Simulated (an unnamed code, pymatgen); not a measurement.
## VZnGaSe4: calculated diffraction lines

```cif
data_sample
_cell_length_a 5.61966
_cell_length_b 5.61966
_cell_length_c 11.25913
_cell_angle_alpha 90.0000
_cell_angle_beta 90.0000
_cell_angle_gamma 90.0000
_space_group_name_H-M_alt 'I-4'
_space_group_IT_number 82
loop_
_space_group_symop_operation_xyz
  'x,y,z'
  'y,-x,-z'
  '-x,-y,z'
  '-y,x,-z'
  'x+1/2,y+1/2,z+1/2'
  'y+1/2,-x+1/2,-z+1/2'
  '-x+1/2,-y+1/2,z+1/2'
  '-y+1/2,x+1/2,-z+1/2'
loop_
_atom_site_label
_atom_site_type_symbol
_atom_site_fract_x
_atom_site_fract_y
_atom_site_fract_z
_atom_site_occupancy
  Se1 Se 0.24116 0.25342 0.13136 1
  Ga1 Ga 0.000000 0.000000 0.000000 1
  Zn1 Zn 0.500000 0.500000 0.000000 1
  V1 V 0.500000 0.000000 0.250000 1
```

The structure is made up (other elements in a known structure type) and was relaxed with DFT (PBE) in that symmetry; it need not be stable.

Predict the lines for Cu Kα (mean) X-rays, λ = 1.54184 Å, 2° to 40° (lines of intensity 1 or more), with isotropic B of 0.97 Å² (Se), 0.99 Å² (Ga), 1.29 Å² (Zn) and 1.37 Å² (V).

```tsv
2θ (°)	d (Å)	I	hkl
15.742	5.6296	3.1	002
17.639	5.0281	4.1	101
22.373	3.9737	5.2	110
27.474	3.2464	100.0	112
28.601	3.1210	2.2	103
31.791	2.8148	1.8	004
31.848	2.8098	3.6	200
35.714	2.5141	5.0	202
36.637	2.4528	2.4	211
39.222	2.2969	3.1	114
```

The strongest lines are 112 at 27.47°, 110 at 22.37° and 202 at 35.71°. Calculated with pymatgen: kinematic powder X-ray diffraction, neutral independent atoms without anomalous dispersion, Lorentz-polarisation factor of an unpolarised beam without monochromator. In this Laue class inequivalent planes fall at the same angle; a line is named by one strong member, which may differ between radiations.

Intensity goes as |F|² × multiplicity × Lorentz-polarisation factor, with F = Σ f exp(−B s²) × Σ exp 2πi(hx + ky + lz) over the elements, s = sin θ/λ (f in electrons):

| hkl | s (Å⁻¹) | Se: f·T × phase sum | Ga: f·T × phase sum | Zn: f·T × phase sum | V: f·T × phase sum | abs F | m | LP | I |
| --- | --- | --- | --- | --- | --- | --- | --- | --- | --- |
| 112 | 0.154 | 28.33 × (0.00-7.96i) | 26.03 × (2.00) | 25.20 × (2.00) | 17.95 × (2.00) | 264.6 | 8 | 32.6 | 100.0 |
| 103 | 0.160 | 28.00 × (-0.11+0.19i) | 25.75 × (2.00) | 24.92 × (-2.00) | 17.70 × (0.00+2.00i) | 40.7 | 8 | 30.0 | 2.2 |
| 004 | 0.178 | 27.09 × (-7.90) | 24.98 × (2.00) | 24.12 × (2.00) | 16.99 × (2.00) | 81.8 | 2 | 23.9 | 1.7 |

For 112, |F| is 72 % of what all atoms in phase would give; for 103 it is 11 %.

Give the powder pattern for neutrons of λ = 1.909 Å, 2θ from 10° to 55° (lines of intensity 0.5 or more; isotropic B of 1.2 Å² (Se), 1.53 Å² (Ga), 1.51 Å² (Zn) and 1.37 Å² (V)).

```tsv
2θ (°)	d (Å)	I	hkl
19.523	5.6296	7.6	002
21.886	5.0281	1.1	101
27.797	3.9737	11.3	110
34.197	3.2464	100.0	112
39.644	2.8148	5.8	004
39.717	2.8098	12.0	200
44.626	2.5141	12.7	202
45.802	2.4528	0.5	121
49.109	2.2969	8.5	114
54.398	2.0882	0.7	213
```

The strongest lines are 112 at 34.20°, 202 at 44.63° and 200 at 39.72°. These are simulated lines (pymatgen; kinematic powder neutron diffraction, constant wavelength, bound coherent scattering lengths of natural elements, Lorentz factor 1/(sin² θ cos θ), nuclear scattering alone). In this Laue class inequivalent planes fall at the same angle; a line is named by one strong member, which may differ between radiations.

Intensity goes as |F|² × multiplicity × Lorentz factor, with F = Σ b exp(−B s²) × Σ exp 2πi(hx + ky + lz) over the elements, s = sin θ/λ (b in fm):

| hkl | s (Å⁻¹) | Se: b·T × phase sum | Ga: b·T × phase sum | Zn: b·T × phase sum | V: b·T × phase sum | abs F | m | L | I |
| --- | --- | --- | --- | --- | --- | --- | --- | --- | --- |
| 112 | 0.154 | 7.75 × (0.00-7.96i) | 7.03 × (2.00) | 5.48 × (2.00) | -0.37 × (2.00) | 66.3 | 8 | 12.1 | 100.0 |
| 002 | 0.089 | 7.89 × (-0.64) | 7.20 × (2.00) | 5.61 × (2.00) | -0.38 × (-2.00) | 21.3 | 2 | 35.3 | 7.6 |
| 101 | 0.099 | 7.88 × (0.09+0.23i) | 7.18 × (2.00) | 5.60 × (-2.00) | -0.38 × (0.00-2.00i) | 4.6 | 8 | 28.3 | 1.1 |

For 112, |F| is 76 % of what all atoms in phase would give; for 101 it is 5 %.

Scattering powers: Se Z = 34, b = 7.97 fm, Ga Z = 31, b = 7.288 fm, Zn Z = 30, b = 5.68 fm and V Z = 23, b = -0.3824 fm. V scatters neutrons with a negative length.

What the underlying runs cost (VZnGaSe4), all on 4 threads of Arm Neoverse V1, shared host:

| program | run | level | atoms | k-mesh | cutoff | wall time |
| --- | --- | --- | --- | --- | --- | --- |
| pymatgen | X-ray powder pattern | – | – | – | – | 1.6 s |
| pymatgen | neutron powder pattern | – | – | – | – | 1.6 s |
| unnamed code | cell relaxation | PBE, spin-polarised | 7 | 7×7×7 | 420 eV | 4 min |

[Logs are printed without paths, hosts, clocks, repeated set-up lines and the standing remarks that a program may print on its own settings, such as how far it seeks lower states.]

[A formula made up here can match a known compound.]
